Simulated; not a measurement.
# Random rutile alloy of IrO2 and SiO2 (96 atoms): cost and accuracy of settings, part 2 of 3

One fixed geometry of random rutile alloy of IrO2 and SiO2 (96 atoms) is solved on a ladder of settings. A setting counts as converged where the r.m.s. difference of forces stays under 1 % of the r.m.s. force.

Kohn-Sham DFT, PBE, PAW (set soft_2), plane waves.

The cell: 20 Si, 64 O and 12 Ir. The host structure and its lattice constant were typed by rule, without a check against the phase diagram. The main run has no spin polarisation. No spin–orbit coupling is included.

So far. Step 3 (Functional PBEsol): Forces differ from the reference by 114 meV/Å r.m.s., 3.1 % of their size; the pressure by -8.5 GPa. Step 4 (Accuracy high): Forces differ from the reference by 0.028 meV/Å r.m.s., 8.0e-4 % of their size, well within a tolerance of 1 %.

### 5. Γ point alone

Γ alone is the cheapest sampling; it is sound only if the cell is large enough.

File input.yaml:

```yaml
crystal:
  lattice:
    - [8.5972, 0.0, 0.0]
    - [0.0, 8.5972, 0.0]
    - [0.0, 0.0, 11.3936]
  atoms:
    [... the 96 atom lines of step 2 ...]
kpoints:
  mp_grid: { grid: [1, 1, 1] }
hamiltonian:
  xc: pbe
scf:
  occupations: { method: fermi_dirac, width: 0.025 }
output:
  forces: true
  stress: true
  populations: true
  dos:
    method: { smearing: { sigma: 0.1 } }
    de: 0.1
    projected: { site_lists: { Ir: [Ir], O: [O], Si: [Si] } }
  eigenvalues: true
```

Started as:

```
dft run input.yaml --threads 8 --pin off --max-ram 15872MiB --backend cpu --events-out ev --progress --plain --runs-dir out
```

Numbers of over 12 decimals in the logs are rounded to 6 here.

Log:

```text
[...]
Crystal: 96 atoms, lattice volume = 842.122 Å³
Basis set: ecut = 420 eV, 16479 PW (Γ), exchange–correlation on 120×120×160 points (8 copies of the dense FFT grid, shifted against one another)
Bands: 430, of which v1, the nominal top of the filled ones, is band 334 counted from 1 (333 counted from 0)
Symmetry: 1 space group operations
[...]
k-points: 1
[...]
SCF iter   1: F=—  HF=-192235.315133 eV  |F-HF|=—  |Δ(HF+E_count)|=         —  Δρ=1.72e-2  dr2=6.22e0  ethr=1.77e-3  ⟨swp⟩=6.0  Hψ=1809  notcnv=0  defer=24
[...]
SCF iter  17: F=-192234.824446 eV  HF=-192234.824446 eV  |F-HF|=2.82e-8  |Δ(HF+E_count)|=   1.35e-8  Δρ=9.49e-7  dr2=3.23e-8  ethr=1.50e-11  ⟨swp⟩=12.0  Hψ=1864  notcnv=0
SCF 1 converged in 17 iterations: F = -192234.824446 eV  dr2 = 3.23e-8
[...]
SCF converged after 17 iterations
Free energy (F): -192234.824446 eV
[...]
Internal energy: -192234.732464 eV  (E = F + TS)
E sigma→0 (E₀):  -192234.778455 eV
Entropy (-TS):   -0.091982 eV (-0.958 meV/atom)
Fermi energy:    13.710300 eV
[...]
--- Forces (eV/Å), atoms counted from 1 ---
  atom   1  Si    -5.90913520    -5.15033443    -1.60046174
  atom   2  Si     0.45050679     0.88631617    -1.29860207
  atom   3  O      4.40638747     3.83806476     1.02761551
  atom   4  O     -3.43252238    -5.20802670    -0.47792369
  atom   5  O     -1.03963253    -1.39239060    -1.64246054
  atom   6  O     -1.09853354     0.61306705    -0.94550236
  atom   7  Ir    -1.21372498    -2.15640689    -1.52892970
  atom   8  Ir    -1.75638213     1.02018729    16.16193238
  atom   9  O     -1.16645615    -1.02937289    -8.75214274
  atom  10  O      3.34185645     3.27282477    -6.78749720
  atom  11  O     -0.24722286     1.35216668     0.21847035
  atom  12  O     -6.75101673     6.14058313   -15.15706215
  atom  13  Ir     3.93602567    -4.19183032     0.63466293
  atom  14  Ir    -3.66059049     7.50850111    -4.99090611
[...]
atom  95  O     -1.41728133    -0.91065328    -2.59790608
  atom  96  O     -1.64165028     1.52941134     2.85930617
  max |Σ_I F_I| component: 7.37e-5 eV/Å
--- Stress (GPa, compression-positive) ---
       28.263217       0.928312       1.299150
        0.928312      28.691911      -1.385952
        1.299150      -1.385952      43.217393
  P = ⅓ Tr σ = 33.3908 GPa (333.908 kbar)
--- Band table (eV) ---
[...]
--- Löwdin populations: 96 sites ---
  site symbol       q [e]
     0     Si      2.4019
     1     Si      2.4909
     2      O      6.7037
[...]
95      O      6.6905
  spilling = 0.008153 (of n_electrons = 668.000000)
```

Wall time 9.3 s (8 threads of Arm Neoverse V2, shared host); peak memory 1.4 GiB; 66 s of CPU time.

Forces differ from the reference by 82 meV/Å r.m.s., 2.3 % of their size, over a tolerance of 1 %; the energy by +4.3 meV/atom and the pressure by -0.043 GPa. The setting is coarser than the default on purpose.

### 6. Dispersion D3(BJ)+ATM

Semilocal functionals miss long-range dispersion, so a term for it is added. Such a term doesn't depend on the density, so the levels stay.

This step: Kohn-Sham DFT, PBE+D3(BJ) with three-body term, PAW (set soft_2), plane waves.

input.yaml, the sections that differ from step 5:

```yaml
kpoints:
  mp_grid: { grid: [2, 2, 1] }
hamiltonian:
  xc: pbe
  dispersion: d3bjatm
output:
  forces: true
  stress: true
  populations: true
  dos:
    method: { smearing: { sigma: 0.08 } }
    de: 0.1
    projected: { site_lists: { Ir: [Ir], O: [O], Si: [Si] } }
  eigenvalues: true
# crystal, scf: as in step 5
```

Log:

```text
[...]
Crystal: 96 atoms, lattice volume = 842.122 Å³
Basis set: ecut = 420 eV, 16479 PW (Γ), exchange–correlation on 120×120×160 points (8 copies of the dense FFT grid, shifted against one another)
Bands: 430, of which v1, the nominal top of the filled ones, is band 334 counted from 1 (333 counted from 0)
Symmetry: 1 space group operations
[...]
k-points: 4
[...]
SCF iter   1: F=—  HF=-192257.252254 eV  |F-HF|=—  |Δ(HF+E_count)|=         —  Δρ=1.78e-2  dr2=6.41e0  ethr=1.77e-3  ⟨swp⟩=6.0  Hψ=7159  notcnv=0  defer=91
[...]
SCF iter  14: F=—  HF=-192256.750331 eV  |F-HF|=—  |Δ(HF+E_count)|=   7.35e-8  Δρ=2.90e-6  dr2=2.76e-7  ethr=9.70e-11  ⟨swp⟩=1.0  Hψ=1378  notcnv=0  defer=342
SCF iter  15: F=-192256.750331 eV  HF=-192256.750331 eV  |F-HF|=6.58e-8  |Δ(HF+E_count)|=   3.52e-8  Δρ=1.23e-6  dr2=7.28e-8  ethr=1.50e-11  ⟨swp⟩=11.8  Hψ=8944  notcnv=0
SCF 1 converged in 15 iterations: F = -192256.750331 eV  dr2 = 7.28e-8
[...]
SCF converged after 15 iterations
Free energy (F): -192256.750331 eV
[...]
Internal energy: -192256.688639 eV  (E = F + TS)
E sigma→0 (E₀):  -192256.719485 eV
Entropy (-TS):   -0.061692 eV (-0.643 meV/atom)
Fermi energy:    13.730969 eV
[...]
Σ components = -192256.750331   (vs F -192256.750331, Δ=0.00e0)
--- Forces (eV/Å), atoms counted from 1 ---
  atom   1  Si    -5.89288543    -5.13567394    -1.60424277
  atom   2  Si     0.41420156     0.82692096    -1.26403385
  atom   3  O      4.39000150     3.81879047     0.99780847
  atom   4  O     -3.33381393    -5.11863218    -0.49957003
[...]
atom  96  O     -1.62431492     1.52156487     2.90641746
  max |Σ_I F_I| component: 4.83e-5 eV/Å
--- Stress (GPa, compression-positive) ---
       24.371989       1.065027       1.284322
        1.065026      24.792402      -1.186391
        1.284322      -1.186392      39.642332
  P = ⅓ Tr σ = 29.6022 GPa (296.022 kbar)
--- Band table (eV) ---
[...]
--- Löwdin populations: 96 sites ---
  site symbol       q [e]
     0     Si      2.4027
     1     Si      2.4928
     2      O      6.7037
[...]
95      O      6.6911
  spilling = 0.008150 (of n_electrons = 668.000000)
```

Wall time 41 s (8 threads); peak memory 6.2 GiB.

Forces differ from the reference by 2.6 meV/Å r.m.s., 0.071 % of their size; the pressure by -3.8 GPa.

### 7. Own harder PAW set (930 eV)

Another set of potentials is tried, to see how much of the result hangs on them. The valence count goes from 668 to 836 electrons, so the frozen core changes too. Besides, the cutoff goes from 420 to 930 eV.

This step: Kohn-Sham DFT, PBE, PAW (dft set), plane waves.

input.yaml, as its differences from that of step 6:

```diff
@@ -11,3 +11,3 @@
   xc: pbe
-  dispersion: d3bjatm
+  pseudopotentials: { kind: paw, source: dft }
 scf:
@@ -19,3 +19,3 @@
   dos:
-    method: { smearing: { sigma: 0.08 } }
+    method: { smearing: { sigma: 0.15 } }
     de: 0.1
```

Log:

```text
[...]
Crystal: 96 atoms, lattice volume = 842.122 Å³
Basis set: ecut = 930 eV, 54361 PW (Γ), exchange–correlation on 192×192×256 points (8 copies of the dense FFT grid, shifted against one another)
Bands: 514, of which v1, the nominal top of the filled ones, is band 418 counted from 1 (417 counted from 0)
Symmetry: 1 space group operations
[...]
k-points: 4
[...]
SCF iter   1: F=—  HF=-307363.723393 eV  |F-HF|=—  |Δ(HF+E_count)|=         —  Δρ=1.49e-1  dr2=2.80e2  ethr=3.10e-3  ⟨swp⟩=4.0  Hψ=8108  notcnv=0  defer=313
[...]
SCF iter  19: F=—  HF=-307310.540188 eV  |F-HF|=—  |Δ(HF+E_count)|=   1.00e-7  Δρ=2.99e-6  dr2=2.80e-7  ethr=1.20e-10  ⟨swp⟩=3.0  Hψ=2474  notcnv=0  defer=334
SCF iter  20: F=-307310.540188 eV  HF=-307310.540188 eV  |F-HF|=5.77e-8  |Δ(HF+E_count)|=   4.30e-8  Δρ=1.29e-6  dr2=6.46e-8  ethr=1.20e-11  ⟨swp⟩=20.8  Hψ=14510  notcnv=0
SCF 1 converged in 20 iterations: F = -307310.540188 eV  dr2 = 6.46e-8
[...]
SCF converged after 20 iterations
Free energy (F): -307310.540188 eV
[...]
Internal energy: -307310.478559 eV  (E = F + TS)
E sigma→0 (E₀):  -307310.509373 eV
Entropy (-TS):   -0.061628 eV (-0.642 meV/atom)
Fermi energy:    14.665229 eV
[...]
Σ components = -307310.540188   (vs F -307310.540188, Δ=0.00e0)
--- Forces (eV/Å), atoms counted from 1 ---
  atom   1  Si    -5.87783796    -5.13022800    -1.59965768
  atom   2  Si     0.41571383     0.82844266    -1.26305388
  atom   3  O      4.38819577     3.81626900     0.99688674
  atom   4  O     -3.33962966    -5.12221718    -0.50215646
[...]
atom  96  O     -1.62277906     1.52444611     2.90782377
  max |Σ_I F_I| component: 2.80e-4 eV/Å
--- Stress (GPa, compression-positive) ---
       28.222911       1.058674       1.273797
        1.058674      28.647730      -1.180041
        1.273797      -1.180041      43.509115
  P = ⅓ Tr σ = 33.4599 GPa (334.599 kbar)
--- Band table (eV) ---
[...]
--- Löwdin populations: 96 sites ---
  site symbol       q [e]
     0     Si      2.3611
     1     Si      2.4582
     2      O      6.7355
[...]
95      O      6.7058
  spilling = 0.006183 (of n_electrons = 836.000000)
```

The job ended after 3.5 min (8 threads; peak memory 12 GiB; 27 min of CPU time).

The program notes that it cut back its work space to fit the memory limit.

Keys that differ from the reference: hamiltonian.pseudopotentials.kind = "paw" and hamiltonian.pseudopotentials.source = "dft".

Forces differ from the reference by 7.3 meV/Å r.m.s., 0.20 % of their size; the pressure by +0.026 GPa. It took 3.5 min and 20 cycles; the reference's time can't be set against it, since the two runs asked for unlike analyses.

### 8. Support functions medium

With localised support functions most steps grow linearly with size, though the diagonalisation grows faster unless the density matrix is cut; this run measures error and cost at this size. The level medium gives here a grid of 48×48×72 points and a radius of 3.30 Å. Besides, the program derives a nominal cutoff of 464 eV for this run, against the reference's 420.

This step: Kohn-Sham DFT, PBE, PAW (set soft_2), localised support functions (medium).

input.yaml, the sections that differ from step 7:

```yaml
hamiltonian:
  xc: pbe
scf:
  occupations: { method: fermi_dirac, width: 0.025 }
  eigensolver: { kind: { support_functions: { accuracy: medium } } }
  max_iter: 150
output:
  forces: true
  stress: true
  eigenvalues: true
# crystal, kpoints: as in step 7
```

Log:

```text
Warning: scf.eigensolver.kind.support_functions: disabling space-group detection — the functions' gradient is summed over unrotated k-points, so no spatial operation reduces the k-mesh or symmetrises the density; time reversal is kept, so that k and −k are solved as one point where they differ and the mesh holds both, and exact exchange and, on two spinor components, a DFT+U term hold to it where the run has them: [...]
Warning: basis.ecutwfc = 464 eV, auto-derived: no grid that the accuracy of the support functions lays serves the files at the lower one that their records recommend; a deck with other species or settings can derive another value
settings of this run that can trade accuracy for cost: scf.eigensolver.kind.support_functions [...]
[...]
Crystal: 96 atoms, lattice volume = 842.122 Å³
Basis set: ecut = 464 eV, 19109 PW (Γ), exchange–correlation on 128×128×180 points (8 copies of the dense FFT grid, shifted against one another)
Bands: 401, of which v1, the nominal top of the filled ones, is band 334 counted from 1 (333 counted from 0)
Symmetry: 1 space group operations
k-points: 4
[...]
Eigensolver: Support functions (medium, 48×48×72 points, laid for a spacing of at most 0.183426 Å, radius 3.302788 Å, 1 species' potentials softened for the grid, 2 wholly corrected for its errors in the mean over positions, 3 with the egg-box correction, energy correction by stochastic trace)
[...]
SCF iter   1: F=—  HF=-192215.187693 eV  |F-HF|=—  |Δ(HF+E_count)|=         —  Δρ=1.45e-1  dr2=2.45e2  ethr=1.00e-1
[...]
SCF iter  15: F=—  HF=-192235.769615 eV  |F-HF|=—  |Δ(HF+E_count)|=   1.87e-3  Δρ=9.29e-6  dr2=3.80e-6  ethr=2.23e-9  κ⁻¹=1.8e-5(r=7)
SCF iter  16: F=-192235.771238 eV  HF=-192235.771239 eV  |F-HF|=7.82e-7  |Δ(HF+E_count)|=   1.62e-3  Δρ=5.80e-6  dr2=1.07e-6  ethr=5.68e-10
SCF 1 converged in 16 iterations: F = -192235.805209 eV  dr2 = 1.07e-6
[...]
SCF converged after 16 iterations
Stability not checked: this state was not tested for a lower state beside it, because the mixer in use, unlike msr1, does not test its closes by its own steps (another_mixer; see scf.mixing.algorithm and scf.lower_state_search)
Free energy (F): -192235.805209 eV
[...]
Internal energy: -192235.743574 eV  (E = F + TS)
E sigma→0 (E₀):  -192235.774391 eV
Entropy (-TS):   -0.061635 eV (-0.642 meV/atom)
Fermi energy:    13.730642 eV
[...]
Σ components = -192235.805209   (vs F -192235.805209, Δ=0.00e0)
--- Forces (eV/Å), atoms counted from 1 ---
  atom   1  Si    -5.89415497    -5.13776434    -1.60002491
  atom   2  Si     0.41273104     0.82827229    -1.26468327
  atom   3  O      4.39101509     3.81726199     0.99700980
  atom   4  O     -3.33246578    -5.11624345    -0.49897255
[...]
atom  96  O     -1.62352719     1.52243775     2.90687449
  max |Σ_I F_I| component: 3.68e-3 eV/Å
--- Stress (GPa, compression-positive) ---
       28.186035       1.061321       1.286999
        1.061320      28.606948      -1.187512
        1.287000      -1.187513      43.409938
  P = ⅓ Tr σ = 33.4010 GPa (334.010 kbar)
--- Band table (eV) ---
[...]
```

It took 1.7 min on 8 threads; peak memory 2.6 GiB.

The program notes that the band table was not solved further than the SCF left it and it switched symmetry off.

Keys that differ from the reference: support_functions.accuracy = "medium" and scf.max_iter = 150.

Forces differ from the reference by 2.8 meV/Å r.m.s., 0.077 % of their size, well within a tolerance of 1 %; the energy by -5.9 meV/atom and the pressure by -0.033 GPa. It took 1.7 min and 16 cycles; the reference's time can't be set against it, since the two runs asked for unlike analyses.

### 9. Cutoff 600 eV

A higher cutoff tests whether the basis of the reference is converged. It goes from 420 to 600 eV.

This step: Kohn-Sham DFT, PBE, PAW (set soft_2), plane waves.

input.yaml, the sections that differ from step 8:

```yaml
scf:
  occupations: { method: fermi_dirac, width: 0.025 }
output:
  forces: true
  stress: true
  populations: true
  dos:
    method: { smearing: { sigma: 0.15 } }
    de: 0.1
    projected: { site_lists: { Ir: [Ir], O: [O], Si: [Si] } }
  eigenvalues: true
basis:
  ecutwfc: "600 eV"
# crystal, kpoints, hamiltonian: as in step 8
```

Log:

```text
[...]
Crystal: 96 atoms, lattice volume = 842.122 Å³
Basis set: ecut = 600 eV, 28153 PW (Γ), exchange–correlation on 144×144×192 points (8 copies of the dense FFT grid, shifted against one another)
Bands: 430, of which v1, the nominal top of the filled ones, is band 334 counted from 1 (333 counted from 0)
Symmetry: 1 space group operations
[...]
k-points: 4
[...]
SCF iter   1: F=—  HF=-192236.176328 eV  |F-HF|=—  |Δ(HF+E_count)|=         —  Δρ=1.79e-2  dr2=6.42e0  ethr=1.77e-3  ⟨swp⟩=6.0  Hψ=7184  notcnv=0  defer=88
[...]
SCF iter  14: F=—  HF=-192235.676699 eV  |F-HF|=—  |Δ(HF+E_count)|=   7.36e-8  Δρ=2.81e-6  dr2=2.48e-7  ethr=9.23e-11  ⟨swp⟩=2.0  Hψ=2263  notcnv=0  defer=342
SCF iter  15: F=-192235.676699 eV  HF=-192235.676699 eV  |F-HF|=5.81e-8  |Δ(HF+E_count)|=   2.94e-8  Δρ=1.26e-6  dr2=6.47e-8  ethr=1.50e-11  ⟨swp⟩=13.0  Hψ=7981  notcnv=0
SCF 1 converged in 15 iterations: F = -192235.676699 eV  dr2 = 6.47e-8
[...]
SCF converged after 15 iterations
Free energy (F): -192235.676699 eV
[...]
Internal energy: -192235.615021 eV  (E = F + TS)
E sigma→0 (E₀):  -192235.645860 eV
Entropy (-TS):   -0.061678 eV (-0.642 meV/atom)
Fermi energy:    13.731017 eV
[...]
Σ components = -192235.676699   (vs F -192235.676699, Δ=0.00e0)
--- Forces (eV/Å), atoms counted from 1 ---
  atom   1  Si    -5.89456891    -5.13722650    -1.60098428
  atom   2  Si     0.41211378     0.82752235    -1.26600802
  atom   3  O      4.39109629     3.81694894     0.99693442
  atom   4  O     -3.33240212    -5.11675937    -0.49962016
[...]
atom  96  O     -1.62398535     1.52280882     2.90715636
  max |Σ_I F_I| component: 3.21e-5 eV/Å
--- Stress (GPa, compression-positive) ---
       28.192455       1.063011       1.287540
        1.063010      28.613860      -1.187981
        1.287540      -1.187981      43.425091
  P = ⅓ Tr σ = 33.4105 GPa (334.105 kbar)
--- Band table (eV) ---
[...]
--- Löwdin populations: 96 sites ---
  site symbol       q [e]
     0     Si      2.4035
     1     Si      2.4937
     2      O      6.7029
[...]
95      O      6.6904
  spilling = 0.008185 (of n_electrons = 668.000000)
```

The job ended after 66 s (8 threads; peak memory 9.9 GiB; 8.4 min of CPU time).

Forces differ from the reference by 2.1 meV/Å r.m.s., 0.058 % of their size, well within a tolerance of 1 %; the energy by -4.6 meV/atom and the pressure by -0.024 GPa. It took 66 s and 15 cycles; the reference's time can't be set against it, since the two runs asked for unlike analyses.

### 10. K-mesh 3×3×2

Large cells are often run on few k-points; this run checks whether the reference had enough.

input.yaml, the sections that differ from step 9:

```yaml
kpoints:
  mp_grid: { grid: [3, 3, 2] }
output:
  forces: true
  stress: true
  populations: true
  dos:
    method: { smearing: { sigma: 0.1 } }
    de: 0.1
    projected: { site_lists: { Ir: [Ir], O: [O], Si: [Si] } }
  eigenvalues: true
# crystal, hamiltonian, scf: as in step 9
# basis: removed
```

Log:

```text
[...]
Crystal: 96 atoms, lattice volume = 842.122 Å³
Basis set: ecut = 420 eV, 16479 PW (Γ), exchange–correlation on 120×120×160 points (8 copies of the dense FFT grid, shifted against one another)
Bands: 430, of which v1, the nominal top of the filled ones, is band 334 counted from 1 (333 counted from 0)
Symmetry: 1 space group operations
[...]
k-points: 10 of 18 (time reversal used)
[...]
SCF iter   1: F=—  HF=-192235.717168 eV  |F-HF|=—  |Δ(HF+E_count)|=         —  Δρ=1.80e-2  dr2=6.40e0  ethr=1.77e-3  ⟨swp⟩=6.0  Hψ=17880  notcnv=0  defer=212
[...]
SCF iter  14: F=—  HF=-192235.215039 eV  |F-HF|=—  |Δ(HF+E_count)|=   7.14e-8  Δρ=2.84e-6  dr2=2.57e-7  ethr=9.47e-11  ⟨swp⟩=1.2  Hψ=3846  notcnv=0  defer=854
SCF iter  15: F=-192235.215039 eV  HF=-192235.215039 eV  |F-HF|=5.60e-8  |Δ(HF+E_count)|=   2.74e-8  Δρ=1.38e-6  dr2=6.30e-8  ethr=1.50e-11  ⟨swp⟩=11.8  Hψ=20175  notcnv=0
SCF 1 converged in 15 iterations: F = -192235.215039 eV  dr2 = 6.30e-8
[...]
SCF converged after 15 iterations
Free energy (F): -192235.215039 eV
[...]
Internal energy: -192235.155221 eV  (E = F + TS)
E sigma→0 (E₀):  -192235.185130 eV
Entropy (-TS):   -0.059818 eV (-0.623 meV/atom)
Fermi energy:    13.736924 eV
[...]
Σ components = -192235.215039   (vs F -192235.215039, Δ=0.00e0)
--- Forces (eV/Å), atoms counted from 1 ---
  atom   1  Si    -5.88791742    -5.13160862    -1.60523498
  atom   2  Si     0.41243079     0.82117275    -1.26576694
  atom   3  O      4.38610324     3.80883796     1.00624041
  atom   4  O     -3.31085696    -5.10396764    -0.50683390
[...]
atom  96  O     -1.61980966     1.48593822     2.86984424
  max |Σ_I F_I| component: 2.90e-5 eV/Å
--- Stress (GPa, compression-positive) ---
       28.227115       1.035948       1.311596
        1.035948      28.618166      -1.241835
        1.311597      -1.241835      43.508225
  P = ⅓ Tr σ = 33.4512 GPa (334.512 kbar)
--- Band table (eV; the first three rows and the last of 10) ---
[...]
--- Löwdin populations: 96 sites ---
  site symbol       q [e]
     0     Si      2.4021
     1     Si      2.4927
     2      O      6.7034
[...]
95      O      6.6893
  spilling = 0.008148 (of n_electrons = 668.000000)
```

The job ended after 3.1 min (8 threads; peak memory 9.8 GiB; 23 min of CPU time).

Forces differ from the reference by 20 meV/Å r.m.s., 0.56 % of their size, within a tolerance of 1 %; the energy by +0.23 meV/atom. It took 3.1 min and 15 cycles; the reference's time can't be set against it, since the two runs asked for unlike analyses.

[end of part 2 of 3]

[Logs are printed without paths, hosts, clocks, repeated set-up lines and the standing remarks that a program may print on its own settings, such as how far it seeks lower states.]

[Hosts, paths, dates, database ids (printed as entryN), source tags and the programs' standing remarks are cut or masked in the printed files.]
